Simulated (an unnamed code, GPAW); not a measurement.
# Cutoff, mesh and smearing for 1T-PdTe2 bilayer, AA

How do cutoff, mesh, smearing and the dipole layer change the work function of 1T-PdTe2 bilayer, AA?

Method: unnamed-code plane waves; layer without images along its normal, relaxation of atoms and in-plane cell, with D3(BJ) dispersion, in the first sound run; inputs show where later runs differ, in GPAW 26.7.0 and the unnamed code.

Report form: the programs' logs are mostly left out.

### 1. Starting point

The cell holds 6 atoms: 4 Te and 2 Pd. Its edges and angles: a = 4.030 Å, b = 4.030 Å, c = 22.382 Å, α = 90.0°, β = 90.0°, γ = 120.0°. Regions: layer 1: 1T-PdTe2, 3 atoms (2 Te and 1 Pd); layer 2: 1T-PdTe2, 3 atoms (2 Te and 1 Pd). Vacuum lies along c.

### 2. Relaxing the atoms

The atoms are relaxed first, since the surface dipole, and with it the work function, follows the positions of the outer layers.

The input, input.yaml:

```yaml
crystal:
  lattice:
    - [4.03, 0.0, 0.0]
    - [-2.015, 3.4900823773, 0.0]
    - [0.0, 0.0, 22.3819959333]
  atoms:
    - { symbol: Te, position: [0.6666666667, 0.3333333333, 0.3127513748] }
    - { symbol: Pd, position: [0.0, 0.0, 0.369515704] }
    - { symbol: Te, position: [0.3333333333, 0.6666666667, 0.426280033] }
    - { symbol: Te, position: [0.6666666667, 0.3333333333, 0.573719967] }
    - { symbol: Pd, position: [0.0, 0.0, 0.630484296] }
    - { symbol: Te, position: [0.3333333333, 0.6666666667, 0.6872486252] }
  periodic: [true, true, false]
kpoints:
  mp_grid: { grid: [9, 9, 1] }
hamiltonian:
  xc: pbe
  dispersion: d3bj
scf:
  occupations: { method: fermi_dirac, width: 0.05 }
relax:
  f_tol: 0.01
  max_steps: 90
  cell: {}
```

Command:

```sh
> dft run input.yaml --threads 4 --pin off --max-ram 8192MiB --backend cpu --events-out ev --progress --plain --runs-dir out
```

The job ended after 31 s (4 threads of Intel Xeon 6975P-C (Granite Rapids), shared host; peak memory 1.3 GiB; 1.9 min of CPU time).

The steps of the relaxation:

| step | energy less that of the first step (eV) | largest force component (eV/Å) | volume (Å³) |
| --- | --- | --- | --- |
| 1 | 0.0000 | 1.0990 | 570.53 |
| 2 | -0.2235 | 0.5004 | 571.35 |
| 3 | -0.4304 | 0.1678 | 558.20 |
| 4 | -0.4193 | 0.5127 | 553.11 |
| 5 | -0.4661 | 0.0611 | 556.99 |
| 6 | -0.4699 | 0.0059 | 558.14 |
| 7 | -0.4705 | 0.0130 | 560.61 |
| 8 | -0.4706 | 0.0023 | 561.75 |
| 9* | -0.4700 | 0.0022 | 561.75 |

Relaxation steps marked * repeat the geometry before them on a plane-wave basis chosen anew for their cell, so energy and pressure can jump there. Relaxation step 4 was tried and not accepted.

The run keeps the 12 symmetry operations that it works with, so distortions that break them were not tested.

| cell as run | before | after | change |
| --- | --- | --- | --- |
| a (Å) | 4.030 | 3.999 | -0.8 % |
| b (Å) | 4.030 | 3.999 | -0.8 % |

The atoms that moved most (Å, along periodic axes as changes of fractional coordinates times the final cell, across vacuum about the mean position):

| atom | dx | dy | dz | length |
| --- | --- | --- | --- | --- |
| Te4 | 0.000 | 0.000 | -0.463 | 0.463 |
| Te3 | 0.000 | 0.000 | 0.463 | 0.463 |
| Pd2 | 0.000 | 0.000 | 0.363 | 0.363 |
| Pd5 | 0.000 | 0.000 | -0.363 | 0.363 |
| Te6 | 0.000 | 0.000 | -0.219 | 0.219 |
| Te1 | 0.000 | 0.000 | 0.219 | 0.219 |

The relaxed structure:

```xyz
6
Lattice="3.9989 0.0000 0.0000 -1.9994 3.4631 0.0000 0.0000 0.0000 40.5640" Properties=species:S:1:pos:R:3
Te    1.9994    1.1544    7.2188
Pd    0.0000    0.0000    8.6332
Te    0.0000    2.3087   10.0043
Te    1.9994    1.1544   12.3777
Pd    0.0000    0.0000   13.7488
Te    0.0000    2.3087   15.1632
```

This step gave:

| Quantity | Value |
| --- | --- |
| free energy | -41869.7076 eV |
| smearing term TS | 0.03554 eV |
| symmetry operations | 12 |

The relaxation lowered the energy of the cell by 0.470 eV.

### 3. The slab's potential

With the geometry fixed, the planar mean of the potential gives the vacuum level on each side.

This step: GPAW, PAW setups; slab in vacuum (GPAW 26.7.0).

The cell differs from the one that the last finished run ended in (c 40.564 → 21.944 Å).

The input, run.py:

```python
import json
import numpy as np
from ase import Atoms
from gpaw import GPAW, PW

slab = Atoms(
    ['Te', 'Pd', 'Te', 'Te', 'Pd', 'Te'],
    positions=[
        [1.99943, 1.15437, 7.00000],
        [0.00000, 0.00000, 8.41443],
        [-0.00000, 2.30874, 9.78550],
        [1.99943, 1.15437, 12.15893],
        [-0.00000, -0.00000, 13.53000],
        [-0.00000, 2.30874, 14.94443]],
    cell=[[3.99886, 0.0, -0.0], [-1.99943, 3.46311, -0.0], [-0.0, -0.0, 21.9444]],
    pbc=[True, True, False])

slab.calc = GPAW(mode=PW(400), xc='PBE', kpts={'size': (9, 9, 1), 'gamma': True},
                 occupations={'name': 'fermi-dirac', 'width': 0.05}, nbands='160%',
                 convergence={'density': 1e-05}, maxiter=200,
                 poissonsolver={'dipolelayer': 'xy'},
                 symmetry={'tolerance': 1e-3}, txt='slab.txt')
result = {}
energy = slab.get_potential_energy()
fermi = slab.calc.get_fermi_level()
v = slab.calc.get_electrostatic_potential().mean((0, 1)) - fermi
n = slab.calc.get_pseudo_density().mean((0, 1))
L = slab.cell[2, 2]
z = np.arange(len(v)) * L / len(v)
low, high = slab.positions[:, 2].min(), slab.positions[:, 2].max()
below, above = np.interp([low - 4.8, high + 4.8], z, v)
slopes = [np.interp(x, z, np.gradient(v, z)) for x in (low - 4.8, high + 4.8)]
eps = np.array([[slab.calc.get_eigenvalues(k, s) for k in range(len(slab.calc.get_ibz_k_points()))]
                for s in range(slab.calc.get_number_of_spins())]) - fermi
top, bottom = eps[eps < 0].max(), eps[eps > 0].min()
dipole = slab.get_dipole_moment()[2]
print(f'energy {energy:.4f} eV, Fermi level {fermi:.4f} eV, dipole {dipole:.5f} e A')
print(f'potential 4.8 A off the faces, from the Fermi level: lower {below:.4f} eV, upper {above:.4f} eV')
print(f'slope of the potential there: lower {slopes[0]:.5f}, upper {slopes[1]:.5f} eV/A')
print(f'nearest levels on the mesh: {top:.4f} and {bottom:.4f} eV')
print('magnetic moment', round(slab.get_magnetic_moment(), 3))
result.update(energy=energy, fermi=fermi, dipole=dipole, below=below, above=above, slopes=slopes, edges=[top, bottom],
              z=z.tolist(), v=v.tolist(), n=n.tolist(), positions=slab.positions.tolist(),
              forces=slab.get_forces(apply_constraint=False).tolist(), moments=slab.get_magnetic_moments().tolist())
json.dump(result, open('result.json', 'w'))
```

Command:

```sh
> OMP_NUM_THREADS=1 OPENBLAS_NUM_THREADS=1 python run.py
```

This step gave:

| Property | Result |
| --- | --- |
| dipole along the normal | -5.02e-4 e·Å |
| levels nearest the Fermi level on the mesh | -0.03113, 0.009848 eV from the Fermi level |
| upper work function | 4.599 eV |
| lower work function | 4.608 eV |

The electrostatic potential energy of an electron (without an applied field's), less the Fermi level, planar mean oscillates, so the rows of the table below give means over windows of 1 Å about each position, cut where the curve ends. Its maxima inside the range that stand out by 2 % of the span (Å: eV): 7.7: -6.21, 9.0: -6.93, 11.0: 0.561, 13.0: -6.93, 14.2: -6.21. Its minima: 7.0: -15.8, 8.5: -11.0, 9.8: -16.0, 12.1: -16.0, 13.5: -11.0, 14.9: -15.8.

The electrostatic potential energy of an electron (without an applied field's), less the Fermi level, planar mean by z; means over each step:

z (Å), electrostatic potential energy of an electron (without an applied field's), less the Fermi level, planar mean (eV) and a bar from the least value:
```
        0        4.6 ##############################
        1        4.6 ##############################
        2        4.6 ##############################
        3        4.6 ##############################
        4        4.6 ##############################
        5        4.3 #############################
        6        0.4 #######################
        7      -12.4 
        8       -8.3 #######
        9       -8.9 ######
       10      -11.4 ##
       11       -0.7 #####################
       12      -11.9 #
       13       -8.8 ######
       14       -8.2 #######
       15      -12.2 
       16        1.0 ########################
       17        4.3 ##############################
       18        4.6 ##############################
       19        4.6 ##############################
       20        4.6 ##############################
       21        4.6 ##############################
```

Table of pseudo valence density, planar mean by z:

z (Å), pseudo valence density, planar mean (e/Å³) and a bar from the least value:
```
     0.00       0.00 
     0.63       0.00 
     1.25       0.00 
     1.67       0.00 
     2.30       0.00 
     2.93       0.00 
     3.55       0.00 
     4.18       0.00 
     4.60       0.00 
     5.22       0.02 
     5.85       0.08 ##
     6.48       0.24 #####
     7.11       0.13 ###
     7.73       0.42 #########
     8.15       0.99 ######################
     8.78       0.78 #################
     9.40       0.31 #######
    10.03       0.17 ####
    10.66       0.19 ####
    11.08       0.16 ###
    11.70       0.24 #####
    12.33       0.17 ####
    12.96       0.49 ###########
    13.58       1.38 ##############################
    14.00       0.58 #############
    14.63       0.26 ######
    15.26       0.20 ####
    15.88       0.13 ###
    16.51       0.03 #
    17.14       0.01 
    17.56       0.00 
    18.18       0.00 
    18.81       0.00 
    19.44       0.00 
    20.06       0.00 
    20.48       0.00 
    21.11       0.00 
    21.74       0.00
```

Force by atom:

| atom | x (eV/Å) | y (eV/Å) | z (eV/Å) | size |
| --- | --- | --- | --- | --- |
| Te1 | 0.0000 | 0.0000 | -0.0845 | 0.0845 |
| Pd2 | 0.0000 | 0.0000 | -0.0919 | 0.0919 |
| Te3 | 0.0000 | 0.0000 | -0.0848 | 0.0848 |
| Te4 | 0.0000 | 0.0000 | 0.0848 | 0.0848 |
| Pd5 | 0.0000 | 0.0000 | 0.0919 | 0.0919 |
| Te6 | 0.0000 | 0.0000 | 0.0845 | 0.0845 |

The potential is flat to 2.6e-4 eV/Å where it is read, so the vacuum is wide enough. The geometry is the other program's minimum (found with a dispersion term); here the largest force on a free atom is 0.092 eV/Å.

### 4. Cutoff 200

The cutoff limits how sharply the smooth valence waves can vary, which tells mostly near the atoms.

Changes to run.py since step 3:

```diff
@@ -17,3 +17,3 @@
 
-slab.calc = GPAW(mode=PW(400), xc='PBE', kpts={'size': (9, 9, 1), 'gamma': True},
+slab.calc = GPAW(mode=PW(200), xc='PBE', kpts={'size': (9, 9, 1), 'gamma': True},
                  occupations={'name': 'fermi-dirac', 'width': 0.05}, nbands='160%',
```

The run finished. A setting was moved off its sound value on purpose, so it serves as a test and not as the result.

The fault put into the input: a cutoff under that of the base run: the energy of the cell lies 1.3 eV from the base value (ecut = 200).

Side by side:

| quantity | this run | sound run | difference |
| --- | --- | --- | --- |
| upper work function (eV) | 4.5850 | 4.5988 | -0.0138 |
| lower work function (eV) | 4.5940 | 4.6078 | -0.0138 |

### 5. Cutoff 300

Changes to run.py since step 4:

```diff
@@ -17,3 +17,3 @@
 
-slab.calc = GPAW(mode=PW(200), xc='PBE', kpts={'size': (9, 9, 1), 'gamma': True},
+slab.calc = GPAW(mode=PW(300), xc='PBE', kpts={'size': (9, 9, 1), 'gamma': True},
                  occupations={'name': 'fermi-dirac', 'width': 0.05}, nbands='160%',
```

The run finished. A setting was moved off its sound value on purpose, so it serves as a test and not as the result.

The fault put into the input: a cutoff under that of the base run: the energy of the cell lies 0.55 eV from the base value (ecut = 300).

The two runs compared:

| quantity | this run | sound run | difference |
| --- | --- | --- | --- |
| upper work function (eV) | 4.5918 | 4.5988 | -0.00697 |
| lower work function (eV) | 4.6008 | 4.6078 | -0.00698 |

### 6. Cutoff 700: ecut = 700

Changes to run.py since step 5:

```diff
@@ -17,3 +17,3 @@
 
-slab.calc = GPAW(mode=PW(300), xc='PBE', kpts={'size': (9, 9, 1), 'gamma': True},
+slab.calc = GPAW(mode=PW(700), xc='PBE', kpts={'size': (9, 9, 1), 'gamma': True},
                  occupations={'name': 'fermi-dirac', 'width': 0.05}, nbands='160%',
```

Numbers from this step:

* levels nearest the Fermi level on the mesh: -0.03066, 0.009710 eV from the Fermi level
* upper work function: 4.600 eV
* lower work function: 4.609 eV

The electrostatic potential energy of an electron (without an applied field's), less the Fermi level, planar mean oscillates, so the rows of the table below give means over windows of 1 Å about each position, cut where the curve ends. Its maxima inside the range that stand out by 2 % of the span (Å: eV): 7.8: -6.15, 9.0: -6.88, 11.0: 0.563, 12.9: -6.89, 14.1: -6.16. Its minima: 7.0: -15.7, 8.5: -11.1, 9.8: -16.1, 12.2: -16.1, 13.5: -11.1, 15.0: -15.8.

Electrostatic potential energy of an electron (without an applied field's), less the Fermi level, planar mean against z; means over each step:

z (Å), electrostatic potential energy of an electron (without an applied field's), less the Fermi level, planar mean (eV) and a bar from the least value:
```
        0        4.6 ##############################
        1        4.6 ##############################
        2        4.6 ##############################
        3        4.6 ##############################
        4        4.6 ##############################
        5        4.3 #############################
        6        0.5 #######################
        7      -12.4 
        8       -8.3 #######
        9       -8.9 ######
       10      -11.5 ##
       11       -0.7 #####################
       12      -12.0 #
       13       -8.8 ######
       14       -8.2 #######
       15      -12.2 
       16        1.0 ########################
       17        4.3 ##############################
       18        4.6 ##############################
       19        4.6 ##############################
       20        4.6 ##############################
       21        4.6 ##############################
```

The pseudo valence density, planar mean oscillates, so the rows of the table below give means over windows of 1.79 Å about each position, cut where the curve ends. Its maxima inside the range that stand out by 2 % of the span (Å: e/Å³): 6.5: 0.237, 8.5: 1.39, 10.2: 0.245, 11.7: 0.245, 13.5: 1.39, 15.4: 0.237. Its minima: 7.0: 0.0976, 9.8: 0.110, 11.1: 0.157, 12.2: 0.110, 15.0: 0.0976.

The pseudo valence density, planar mean by z; means over each step:

| z (Å) | pseudo valence density, planar mean (e/Å³) |
| --- | --- |
| 2.69 | 4.4e-5 |
| 4.47 | 0.00502 |
| 6.27 | 0.132 |
| 8.05 | 0.722 |
| 9.84 | 0.249 |
| 11.63 | 0.187 |
| 13.43 | 0.752 |
| 15.21 | 0.195 |
| 17.00 | 0.0174 |
| 18.79 | 1.5e-4 |
| 20.59 | 1.5e-6 |

Force by atom:

| atom | x (eV/Å) | y (eV/Å) | z (eV/Å) | size |
| --- | --- | --- | --- | --- |
| Te1 | 0.0000 | 0.0000 | -0.0797 | 0.0797 |
| Pd2 | 0.0000 | 0.0000 | -0.0930 | 0.0930 |
| Te3 | 0.0000 | 0.0000 | -0.0885 | 0.0885 |
| Te4 | 0.0000 | 0.0000 | 0.0885 | 0.0885 |
| Pd5 | 0.0000 | 0.0000 | 0.0930 | 0.0930 |
| Te6 | 0.0000 | 0.0000 | 0.0797 | 0.0797 |

The upper face's work function is 4.600 eV, against 4.599 eV in the first plane-wave PBE run at this geometry.

### 7. K mesh 3×3

The mesh in the plane samples the bands: a metal's Fermi level needs it dense, and band edges must lie on it.

Changes to run.py since step 6:

```diff
@@ -17,3 +17,3 @@
 
-slab.calc = GPAW(mode=PW(700), xc='PBE', kpts={'size': (9, 9, 1), 'gamma': True},
+slab.calc = GPAW(mode=PW(400), xc='PBE', kpts={'size': (3, 3, 1), 'gamma': True},
                  occupations={'name': 'fermi-dirac', 'width': 0.05}, nbands='160%',
```

The run finished with changed settings (kpts = [3, 3]); it serves as a test.

The two runs compared:

| quantity | this run | sound run | difference |
| --- | --- | --- | --- |
| upper work function (eV) | 4.5495 | 4.5988 | -0.0493 |
| lower work function (eV) | 4.5585 | 4.6078 | -0.0493 |

One result that differs is the upper work function, 4.55 eV against 4.60 eV.

### 8. K mesh 5×5

Changes to run.py since step 7:

```diff
@@ -17,3 +17,3 @@
 
-slab.calc = GPAW(mode=PW(400), xc='PBE', kpts={'size': (3, 3, 1), 'gamma': True},
+slab.calc = GPAW(mode=PW(400), xc='PBE', kpts={'size': (5, 5, 1), 'gamma': True},
                  occupations={'name': 'fermi-dirac', 'width': 0.05}, nbands='160%',
```

The run finished with changed settings (kpts = [5, 5]); it serves as a test.

Side by side:

| quantity | this run | sound run | difference |
| --- | --- | --- | --- |
| upper work function (eV) | 4.5582 | 4.5988 | -0.0406 |
| lower work function (eV) | 4.5672 | 4.6078 | -0.0406 |

One result that differs is the upper work function, 4.56 eV against 4.60 eV.

### 9. K mesh 14×14: kpts = [14, 14]

Changes to run.py since step 8:

```diff
@@ -17,3 +17,3 @@
 
-slab.calc = GPAW(mode=PW(400), xc='PBE', kpts={'size': (5, 5, 1), 'gamma': True},
+slab.calc = GPAW(mode=PW(400), xc='PBE', kpts={'size': (14, 14, 1), 'gamma': True},
                  occupations={'name': 'fermi-dirac', 'width': 0.05}, nbands='160%',
```

This step gave:

```yaml
levels_nearest_the_fermi_level_on_the_mesh: -0.04056, 0.008666 eV from the Fermi level
upper_work_function: 4.638 eV
lower_work_function: 4.647 eV
```

The upper face's work function is 4.638 eV, against 4.599 eV in the first plane-wave PBE run at this geometry.

### 10. Scheme Methfessel-Paxton of order 0 (Gaussian), smearing 0.2

Smearing changes the occupations near the Fermi level, and with them the level itself. Smearing helps the SCF of a metal converge, but it blurs occupations at band edges near the Fermi level.

Changes to run.py since step 9:

```diff
@@ -17,4 +17,4 @@
 
-slab.calc = GPAW(mode=PW(400), xc='PBE', kpts={'size': (14, 14, 1), 'gamma': True},
-                 occupations={'name': 'fermi-dirac', 'width': 0.05}, nbands='160%',
+slab.calc = GPAW(mode=PW(400), xc='PBE', kpts={'size': (9, 9, 1), 'gamma': True},
+                 occupations={'name': 'methfessel-paxton', 'width': 0.2}, nbands='160%',
                  convergence={'density': 1e-05}, maxiter=200,
```

Numbers from this step:

- levels nearest the Fermi level on the mesh: -0.005360, 0.03760 eV from the Fermi level
- upper work function: 4.631 eV
- lower work function: 4.640 eV

Table of electrostatic potential energy of an electron (without an applied field's), less the Fermi level, planar mean by z:

| z (Å) | electrostatic potential energy of an electron (without an applied field's), less the Fermi level, planar mean (eV) |
| --- | --- |
| 0.0 | 4.64 |
| 0.5 | 4.64 |
| 1.0 | 4.64 |
| 1.5 | 4.64 |
| 2.0 | 4.64 |
| 2.5 | 4.64 |
| 3.0 | 4.64 |
| 3.5 | 4.64 |
| 4.0 | 4.62 |
| 4.5 | 4.58 |
| 5.0 | 4.42 |
| 5.5 | 3.78 |
| 6.0 | 1.38 |
| 6.5 | -6.41 |
| 7.0 | -15.7 |
| 7.5 | -8.51 |
| 8.0 | -7.44 |
| 8.5 | -10.8 |
| 9.0 | -6.91 |
| 9.5 | -12.9 |
| 10.0 | -13.5 |
| 10.5 | -2.83 |
| 11.0 | 0.551 |
| 11.5 | -3.69 |
| 12.0 | -14.5 |
| 12.5 | -11.8 |
| 13.0 | -7.11 |
| 13.5 | -11.0 |
| 14.0 | -6.88 |
| 14.5 | -9.48 |
| 15.0 | -15.4 |
| 15.5 | -5.18 |
| 16.0 | 1.83 |
| 16.5 | 3.90 |
| 17.0 | 4.44 |
| 17.5 | 4.58 |
| 18.0 | 4.62 |
| 18.5 | 4.63 |
| 19.0 | 4.63 |
| 19.5 | 4.63 |
| 20.0 | 4.63 |
| 20.5 | 4.63 |
| 21.0 | 4.63 |
| 21.5 | 4.63 |

The upper face's work function is 4.631 eV, against 4.599 eV in the first plane-wave PBE run at this geometry.

(Part 1 of 2 ends here.)

[Logs are printed without paths, hosts, clocks, repeated set-up lines and the standing remarks that a program may print on its own settings, such as how far it seeks lower states.]

[Hosts, paths, dates, database ids (printed as entryN), source tags and the programs' standing remarks are cut or masked in the printed files.]
